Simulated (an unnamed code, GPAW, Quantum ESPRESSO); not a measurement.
# Simulated XPS, UPS and emission spectra of ZnCu2SnS4, part 7 of 9

Wanted: projected DOS of ZnCu2SnS4, weighted into photoemission and X-ray emission spectra, at several levels of theory. Spin–orbit coupling is left out of the bands throughout.

unnamed code, Quantum ESPRESSO 7.5 and GPAW 26.7.0; DFT, LDA, plane-wave PAW, default files, scalar-relativistic (the session's first sound run).

So far, gap on the k-mesh (eV): step 2 (self-consistent run, DOS and bands, LDA) 0.182; step 3 (with a Hubbard U, LDA+U) 0.791; step 4 (with PBEsol) 0.229; step 5 (Quantum ESPRESSO: self-consistent run) 0.181.

## 8. Quantum ESPRESSO: bands

Level of this step: DFT, LDA, plane waves, ultrasoft GBRV pseudopotentials, scalar-relativistic (Quantum ESPRESSO).

The bands are solved at chosen points on the fixed potential.

The input, bands.in:

```
&control
  calculation = 'bands'
  prefix = 'pes'
  outdir = './tmp'
  pseudo_dir = './pp'
  verbosity = 'high'
/
&system
  ibrav = 0
  nat = 8
  ntyp = 4
  ecutwfc = 40.0
  ecutrho = 200.0
  occupations = 'smearing'
  nbnd = 68
  smearing = 'fd'
  degauss = 0.00147
/
&electrons
  conv_thr = 8e-09
  mixing_beta = 0.5
  electron_maxstep = 120
  diago_full_acc = .true.
/
ATOMIC_SPECIES
Sn 118.7100 sn_lda_v1.4.uspp.F.UPF
Zn 65.3800 zn_lda_v1.uspp.F.UPF
Cu 63.5460 cu_lda_v1.2.uspp.F.UPF
S 32.0600 s_lda_v1.4.uspp.F.UPF
CELL_PARAMETERS angstrom
 -2.717100000 2.717100000 5.424800000
 2.717100000 -2.717100000 5.424800000
 2.717100000 2.717100000 -5.424800000
ATOMIC_POSITIONS crystal
Sn 0.500000000 0.500000000 0.000000000
Zn 0.250000000 0.750000000 0.500000000
Cu 0.750000000 0.250000000 0.500000000
Cu 0.000000000 0.000000000 0.000000000
S 0.627990000 0.628390000 0.512800000
S 0.884810000 0.372010000 0.000400000
S 0.115590000 0.115190000 0.487200000
S 0.371610000 0.884410000 0.999600000
K_POINTS crystal
94
 0.00000000 0.00000000 0.00000000 1
 0.00000000 0.00000000 0.05000000 1
 0.00000000 0.00000000 0.10000000 1
 0.00000000 0.00000000 0.15000000 1
 0.00000000 0.00000000 0.20000000 1
 0.00000000 0.00000000 0.25000000 1
 ! [... 86 more points ...]
 0.50000000 0.50000000 -0.46254340 1
 0.50000000 0.50000000 -0.50000000 1
```

Launch:

```sh
> OMP_NUM_THREADS=1 mpirun -n 4 pw.x -nk 4 -in bands.in > bands.out
```

Output:

```text
[banner, memory and clock lines left out]
Program PWSCF v.7.5 starts

          URL

     Atomic positions and unit cell read from directory:
     ./tmp/pes.save/

     Message from routine setup:
     using ibrav=0 with symmetry is DISCOURAGED, use correct ibrav instead

     G-vector sticks info

     bravais-lattice index     =            0
     lattice parameter (alat)  =      12.5626  a.u.
     unit-cell volume          =    1081.0644 (a.u.)^3
     number of atoms/cell      =            8
     number of atomic types    =            4
     number of electrons       =        96.00
     number of Kohn-Sham states=           68
     kinetic-energy cutoff     =      40.0000  Ry
     charge density cutoff     =     200.0000  Ry
     Exchange-correlation=  SLA  PZ   NOGX NOGC
                           (   1   1   0   0   0   0   0)

     celldm(1)=  12.562589  celldm(2)=   0.000000  celldm(3)=   0.000000
     celldm(4)=   0.000000  celldm(5)=   0.000000  celldm(6)=   0.000000

     crystal axes: (cart. coord. in units of alat)
               a(1) = (  -0.408719   0.408719   0.816025 )
               a(2) = (   0.408719  -0.408719   0.816025 )
               a(3) = (   0.408719   0.408719  -0.816025 )

     reciprocal axes: (cart. coord. in units 2 pi/alat)
               b(1) = (  0.000000  1.223333  0.612726 )
               b(2) = (  1.223333  0.000000  0.612726 )
               b(3) = (  1.223333  1.223333  0.000000 )

     PseudoPot. # 1 for Sn read from file:
     ./pp/sn_lda_v1.4.uspp.F.UPF
     Pseudo is Ultrasoft + core correction, Zval = 14.0
     Generated by new atomic code, or converted to UPF format
     Using radial grid of  891 points,  6 beta functions with:
                l(1) =   0
                l(2) =   0
                l(3) =   1
                l(4) =   1
                l(5) =   2
                l(6) =   2
     Q(r) pseudized with  8 coefficients,  rinner =    1.350   1.350   1.350
                                                       1.350   1.350

     PseudoPot. # 2 for Zn read from file:
     ./pp/zn_lda_v1.uspp.F.UPF
     Pseudo is Ultrasoft, Zval = 20.0
     Generated by new atomic code, or converted to UPF format
     Using radial grid of  943 points,  6 beta functions with:
                l(1) =   0
                l(2) =   0
                l(3) =   1
                l(4) =   1
                l(5) =   2
                l(6) =   2
     Q(r) pseudized with  8 coefficients,  rinner =    1.100   1.100   1.100
                                                       1.100   1.100

     PseudoPot. # 3 for Cu read from file:
     ./pp/cu_lda_v1.2.uspp.F.UPF
     Pseudo is Ultrasoft + core correction, Zval = 19.0
     Generated by new atomic code, or converted to UPF format
     Using radial grid of  867 points,  6 beta functions with:
                l(1) =   0
                l(2) =   0
                l(3) =   1
                l(4) =   1
                l(5) =   2
                l(6) =   2
     Q(r) pseudized with  8 coefficients,  rinner =    1.150   1.150   1.150
                                                       1.150   1.150

     PseudoPot. # 4 for S  read from file:
     ./pp/s_lda_v1.4.uspp.F.UPF
     Pseudo is Ultrasoft + core correction, Zval =  6.0
     Generated by new atomic code, or converted to UPF format
     Using radial grid of  907 points,  6 beta functions with:
                l(1) =   0
                l(2) =   0
                l(3) =   1
                l(4) =   1
                l(5) =   2
                l(6) =   2
     Q(r) pseudized with  8 coefficients,  rinner =    1.300   1.300   1.300
                                                       1.300   1.300

     atomic species   valence    mass     pseudopotential
     Sn               14.00   118.71000     Sn( 1.00)
     Zn               20.00    65.38000     Zn( 1.00)
     Cu               19.00    63.54600     Cu( 1.00)
     S                 6.00    32.06000     S ( 1.00)

      4 Sym. Ops. (no inversion) found

                                    s                        frac. trans.

      isym =  1     identity

 cryst.   s( 1) = (     1          0          0      )
                  (     0          1          0      )
                  (     0          0          1      )

 cart.    s( 1) = (  1.0000000 -0.0000000 -0.0000000 )
                  ( -0.0000000  1.0000000  0.0000000 )
                  ( -0.0000000 -0.0000000  1.0000000 )

      isym =  2     180 deg rotation - cart. axis [0,0,1]

 cryst.   s( 2) = (     0          1          0      )
                  (     1          0          0      )
                  (    -1         -1         -1      )

 cart.    s( 2) = ( -1.0000000  0.0000000 -0.0000000 )
                  (  0.0000000 -1.0000000  0.0000000 )
                  (  0.0000000  0.0000000  1.0000000 )

      isym =  3     inv.  90 deg rotation - cart. axis [0,0,-1]

 cryst.   s( 3) = (    -1         -1         -1      )
                  (     0          0          1      )
                  (     1          0          0      )

 cart.    s( 3) = ( -0.0000000 -1.0000000  0.0000000 )
                  (  1.0000000  0.0000000 -0.0000000 )
                  ( -0.0000000  0.0000000 -1.0000000 )

      isym =  4     inv.  90 deg rotation - cart. axis [0,0,1]

 cryst.   s( 4) = (     0          0          1      )
                  (    -1         -1         -1      )
                  (     0          1          0      )

 cart.    s( 4) = (  0.0000000  1.0000000  0.0000000 )
                  ( -1.0000000 -0.0000000 -0.0000000 )
                  (  0.0000000 -0.0000000 -1.0000000 )

   Cartesian axes

     site n.     atom                  positions (alat units)
         1        Sn     tau(   1) = (   0.0000000   0.0000000   0.8160250  )
         2        Zn     tau(   2) = (   0.4087195   0.0000000   0.4080125  )
         3        Cu     tau(   3) = (   0.0000000   0.4087195   0.4080125  )
         4        Cu     tau(   4) = (   0.0000000   0.0000000   0.0000000  )
         5        S      tau(   5) = (   0.2097548   0.2094279   0.6067799  )
         6        S      tau(   6) = (  -0.2094279   0.2097548   1.0252701  )
         7        S      tau(   7) = (   0.1989646   0.1992916  -0.2092451  )
         8        S      tau(   8) = (   0.6181474   0.1989646   0.2092451  )

   Crystallographic axes

     site n.     atom                  positions (cryst. coord.)
         1        Sn     tau(   1) = (  0.5000000  0.5000000  0.0000000  )
         2        Zn     tau(   2) = (  0.2500000  0.7500000  0.5000000  )
         3        Cu     tau(   3) = (  0.7500000  0.2500000  0.5000000  )
         4        Cu     tau(   4) = (  0.0000000  0.0000000  0.0000000  )
[...]
Starting wfcs are   64 randomized atomic wfcs +    4 random wfcs

     Band Structure Calculation
     Davidson diagonalization with overlap

     Computing kpt #:     1  of    24 on this pool

     Computing kpt #:     2  of    24 on this pool

     Computing kpt #:     3  of    24 on this pool

     Computing kpt #:     4  of    24 on this pool

     Computing kpt #:     5  of    24 on this pool

     Computing kpt #:     6  of    24 on this pool

     Computing kpt #:     7  of    24 on this pool

     Computing kpt #:     8  of    24 on this pool

     Computing kpt #:     9  of    24 on this pool

     Computing kpt #:    10  of    24 on this pool

     Computing kpt #:    11  of    24 on this pool

     Computing kpt #:    12  of    24 on this pool

     Computing kpt #:    13  of    24 on this pool

     Computing kpt #:    14  of    24 on this pool

     Computing kpt #:    15  of    24 on this pool

     Computing kpt #:    16  of    24 on this pool

     Computing kpt #:    17  of    24 on this pool

     Computing kpt #:    18  of    24 on this pool

     Computing kpt #:    19  of    24 on this pool
     c_bands:  1 eigenvalues not converged

     Computing kpt #:    20  of    24 on this pool

     Computing kpt #:    21  of    24 on this pool

     Computing kpt #:    22  of    24 on this pool

     Computing kpt #:    23  of    24 on this pool

     Computing kpt #:    24  of    24 on this pool

     ethr =  8.33E-12,  avg # of iterations = 76.6

     End of band structure calculation

          k = 0.0000 0.0000 0.0000 (  4589 PWs)   bands (ev):

  -117.3088-102.9167-102.8860 -71.9459 -71.9459 -71.9323 -60.8236 -60.7581
   -60.7581 -60.7574 -60.7574 -60.7306 -14.2796 -14.2760 -14.2760 -14.1845
   -14.1774  -6.6396  -5.0564  -5.0430  -5.0430  -0.3014   0.6231   0.6938
     0.6938   0.6978   0.7919   2.1624   2.8782   2.9412   3.3541   3.3541
     3.4224   4.1763   4.1763   4.6561   4.6561   4.6664   5.7654   5.8051
     6.0087   6.2498   6.2727   6.2727   6.4207   7.7827   7.7827   7.8602
     8.0414   9.7941  10.6594  11.5919  11.5919  12.6572  12.6700  12.9804
    12.9804  13.3474  14.6119  14.6119  14.6680  14.8405  17.3506  18.3316
    18.3860  18.4268  18.4268  18.4641

          k = 0.0612 0.0612 0.0000 (  4637 PWs)   bands (ev):

  -117.3088-102.9167-102.8860 -71.9459 -71.9459 -71.9323 -60.8236 -60.7581
   -60.7581 -60.7574 -60.7574 -60.7306 -14.2797 -14.2760 -14.2760 -14.1845
   -14.1774  -6.6261  -5.0566  -5.0558  -5.0508  -0.2915   0.6243   0.6887
     0.6907   0.7032   0.7937   2.1528   2.8368   2.9283   3.2906   3.3750
     3.5472   4.1553   4.1801   4.6229   4.6586   4.6877   5.7754   5.8137
     6.0132   6.1934   6.2588   6.3279   6.4382   7.5533   7.7770   7.8283
     8.2748   9.8653  10.7098  11.5723  11.5894  12.5647  12.7217  12.9692
    13.0685  13.3447  14.3626  14.4135  15.0221  15.1086  17.2357  18.0967
    18.2211  18.2752  18.3040  18.4494

          k = 0.1223 0.1223 0.0000 (  4647 PWs)   bands (ev):

  -117.3088-102.9167-102.8860 -71.9459 -71.9459 -71.9323 -60.8236 -60.7581
   -60.7581 -60.7574 -60.7574 -60.7306 -14.2798 -14.2761 -14.2760 -14.1844
   -14.1774  -6.5860  -5.0951  -5.0735  -5.0546  -0.2658   0.6276   0.6794
[...]
17.8083  17.9365  18.1205  18.3317

          k = 0.1835 0.1835 0.0000 (  4639 PWs)   bands (ev):

  -117.3088-102.9167-102.8860 -71.9459 -71.9459 -71.9323 -60.8236 -60.7581
[...]
17.3522  17.5384  17.7607  17.9851

          k = 0.2447 0.2447 0.0000 (  4629 PWs)   bands (ev):

  -117.3088-102.9167-102.8860 -71.9459 -71.9459 -71.9324 -60.8236 -60.7581
[...]
16.9131  17.1296  17.5524  17.6381

          k = 0.3058 0.3058 0.0000 (  4611 PWs)   bands (ev):

  -117.3088-102.9167-102.8860 -71.9459 -71.9459 -71.9324 -60.8236 -60.7581
[...]
16.8020  16.9518  17.3885  17.8099

          k = 0.3670 0.3670 0.0000 (  4619 PWs)   bands (ev):

  -117.3088-102.9167-102.8860 -71.9459 -71.9459 -71.9324 -60.8236 -60.7581
[...]
16.6603  16.9482  17.6534  18.2267

          k = 0.4282 0.4282 0.0000 (  4610 PWs)   bands (ev):

  -117.3088-102.9167-102.8860 -71.9459 -71.9459 -71.9324 -60.8236 -60.7581
[...]
16.6020  17.2185  18.0153  18.1067

          k = 0.4893 0.4893 0.0000 (  4620 PWs)   bands (ev):

  -117.3088-102.9167-102.8860 -71.9459 -71.9459 -71.9324 -60.8236 -60.7581
[...]
16.6315  17.6252  17.8176  18.4129

          k = 0.5505 0.5505 0.0000 (  4630 PWs)   bands (ev):

  -117.3088-102.9167-102.8860 -71.9459 -71.9459 -71.9324 -60.8236 -60.7581
[...]
16.7512  17.2687  18.4354  18.5618

          k = 0.6117 0.6117 0.0000 (  4642 PWs)   bands (ev):

  -117.3088-102.9167-102.8860 -71.9459 -71.9459 -71.9324 -60.8236 -60.7581
[...]
16.9484  16.9886  18.4282  18.6409

          k = 0.6117 0.6117 0.0306 (  4634 PWs)   bands (ev):

  -117.3088-102.9167-102.8860 -71.9459 -71.9459 -71.9324 -60.8236 -60.7581
[...]
16.9622  17.0058  18.4277  18.6382

          k = 0.6117 0.6117 0.0613 (  4630 PWs)   bands (ev):

  -117.3088-102.9167-102.8860 -71.9459 -71.9459 -71.9324 -60.8236 -60.7581
[...]
17.0024  17.0560  18.4276  18.6321

          k = 0.6117 0.6117 0.0919 (  4636 PWs)   bands (ev):

  -117.3088-102.9167-102.8860 -71.9459 -71.9459 -71.9324 -60.8236 -60.7581
[...]
17.0658  17.1356  18.4321  18.6284

          k = 0.6117 0.6117 0.1225 (  4618 PWs)   bands (ev):

  -117.3088-102.9167-102.8860 -71.9459 -71.9459 -71.9324 -60.8236 -60.7581
[...]
17.1484  17.2401  18.4469  18.6334

          k = 0.6117 0.6117 0.1532 (  4626 PWs)   bands (ev):

  -117.3088-102.9167-102.8860 -71.9459 -71.9459 -71.9324 -60.8236 -60.7581
[...]
17.2458  17.3646  18.4777  18.6305

[...]
k = 0.0612 0.0000 0.0306 (  4625 PWs)   bands (ev):

  -117.3088-102.9167-102.8860 -71.9459 -71.9459 -71.9323 -60.8236 -60.7581
[...]
18.2578  18.3314  18.3882  18.4315

          k = 0.0000 0.0000 0.0000 (  4589 PWs)   bands (ev):

  -117.3088-102.9167-102.8860 -71.9459 -71.9459 -71.9323 -60.8236 -60.7581
[...]
18.3860  18.4268  18.4268  18.4641

          k = 0.0000 0.0000 0.0613 (  4641 PWs)   bands (ev):

  -117.3088-102.9167-102.8860 -71.9459 -71.9459 -71.9323 -60.8236 -60.7581
[...]
18.3397  18.3397  18.3923  18.4644

          k = 0.0000 0.0000 0.1225 (  4649 PWs)   bands (ev):

  -117.3088-102.9167-102.8860 -71.9459 -71.9459 -71.9323 -60.8236 -60.7581
[...]
18.1154  18.1154  18.3686  18.4718

          k = 0.0000 0.0000 0.1838 (  4649 PWs)   bands (ev):

  -117.3088-102.9167-102.8860 -71.9459 -71.9459 -71.9323 -60.8236 -60.7581
[...]
17.8224  17.8224  18.3406  18.4959

          k = 0.0000 0.0000 0.2451 (  4633 PWs)   bands (ev):

  -117.3088-102.9167-102.8860 -71.9459 -71.9459 -71.9324 -60.8236 -60.7581
[...]
17.5234  17.5234  18.3045  18.5340

          k = 0.0000 0.0000 0.3064 (  4625 PWs)   bands (ev):

  -117.3088-102.9167-102.8860 -71.9459 -71.9459 -71.9324 -60.8236 -60.7581
[...]
13.4030  13.4030  15.9066  16.1639  16.1660  16.1660  16.3606  16.7925
    17.3116  17.3116  18.2543  18.5844

          k = 0.0000 0.0000 0.3676 (  4633 PWs)   bands (ev):

  -117.3088-102.9167-102.8860 -71.9459 -71.9459 -71.9324 -60.8236 -60.7581
   -60.7581 -60.7574 -60.7574 -60.7306 -14.2798 -14.2758 -14.2758 -14.1845
   -14.1774  -6.4041  -5.4306  -5.0531  -5.0531  -0.3348   0.6345   0.6655
     0.6655   0.7407   0.9448   1.9580   2.8911   3.3873   3.5849   3.5849
     3.7735   4.1957   4.1957   4.3891   4.6604   4.6604   5.6630   5.9397
     6.0205   6.1065   6.4509   6.5092   6.5092   7.0260   7.3076   7.3076
     9.2053  10.0450  10.3500  10.3500  10.8539  11.5160  11.9559  12.3446
    13.6228  13.6228  15.8908  16.1965  16.2559  16.2559  16.4794  16.6563
    17.3844  17.3844  18.1881  18.6448

[... further rows ...]
```

Numbers from this step:

| Property | Result |
| --- | --- |
| gap on the path | 0.1812 eV |
| least direct gap on the path | 0.1812 eV |
| valence top on path | 1.00e-4 eV |

Electronic bands along the path, in eV, zero at the valence-band maximum; v1 is the highest filled band, c1 the lowest empty one:

| point | v4 | v3 | v2 | v1 | c1 | c2 | c3 | c4 |
| --- | --- | --- | --- | --- | --- | --- | --- | --- |
| Γ | -1.44 | -0.08 | -0.08 | 0.00 | 0.18 | 1.93 | 2.80 | 3.73 |
| halfway | -1.22 | -1.07 | -0.57 | -0.21 | 1.29 | 2.86 | 3.20 | 3.50 |
| X | -0.80 | -0.68 | -0.50 | -0.42 | 0.75 | 2.19 | 3.07 | 4.10 |
| halfway | -0.79 | -0.72 | -0.53 | -0.51 | 0.89 | 2.42 | 3.01 | 3.78 |
| P | -0.78 | -0.76 | -0.59 | -0.55 | 1.02 | 2.77 | 2.94 | 3.36 |
| halfway | -1.03 | -0.96 | -0.70 | -0.65 | 1.33 | 2.85 | 3.26 | 3.72 |
| N | -1.17 | -1.10 | -1.04 | -0.51 | 1.72 | 3.09 | 3.22 | 4.19 |
| halfway | -1.32 | -0.90 | -0.52 | -0.22 | 1.28 | 2.81 | 2.94 | 3.35 |
| Γ | -1.44 | -0.08 | -0.08 | 0.00 | 0.18 | 1.93 | 2.80 | 3.73 |
| halfway | -1.42 | -0.74 | -0.44 | -0.44 | 1.22 | 2.12 | 2.74 | 2.74 |
| M | -1.15 | -1.09 | -0.85 | -0.85 | 1.46 | 1.97 | 1.97 | 2.35 |
| halfway | -1.19 | -1.01 | -0.86 | -0.73 | 1.52 | 2.08 | 2.39 | 2.87 |
| S | -1.31 | -1.09 | -0.68 | -0.55 | 1.64 | 2.39 | 3.07 | 3.81 |
| jump to S0 | -1.31 | -1.09 | -0.68 | -0.55 | 1.64 | 2.39 | 3.07 | 3.81 |
| halfway | -1.26 | -0.92 | -0.58 | -0.40 | 1.49 | 3.10 | 3.16 | 3.35 |
| Γ | -1.44 | -0.08 | -0.08 | 0.00 | 0.18 | 1.93 | 2.80 | 3.73 |
| jump to X | -0.80 | -0.68 | -0.50 | -0.42 | 0.75 | 2.19 | 3.07 | 4.10 |
| halfway | -0.81 | -0.69 | -0.55 | -0.47 | 0.81 | 2.25 | 3.21 | 4.08 |
| R | -0.83 | -0.73 | -0.66 | -0.60 | 0.98 | 2.40 | 3.50 | 3.84 |
| jump to G | -0.83 | -0.73 | -0.66 | -0.60 | 0.98 | 2.40 | 3.50 | 3.84 |
| halfway | -0.95 | -0.92 | -0.85 | -0.83 | 1.47 | 2.43 | 2.57 | 3.14 |
| M | -1.15 | -1.09 | -0.85 | -0.85 | 1.46 | 1.97 | 1.97 | 2.35 |

The path shows a direct gap of 0.18 eV (valence top at Γ, conduction bottom at Γ).

(Continued in part 8 of 9.)

[Logs are printed without paths, hosts, clocks, repeated set-up lines and the standing remarks that a program may print on its own settings, such as how far it seeks lower states.]

[Hosts, paths, dates, database ids (printed as entryN), source tags and the programs' standing remarks are cut or masked in the printed files.]

[Maps of the electrostatic potential energy from the unnamed code leave out the sawtooth potential of an applied field or a dipole correction, so their vacuum need not be flat; work functions include it.]

[Peak lists hold at most the 14 tallest peaks of each spectrum; further lines can be left out.]
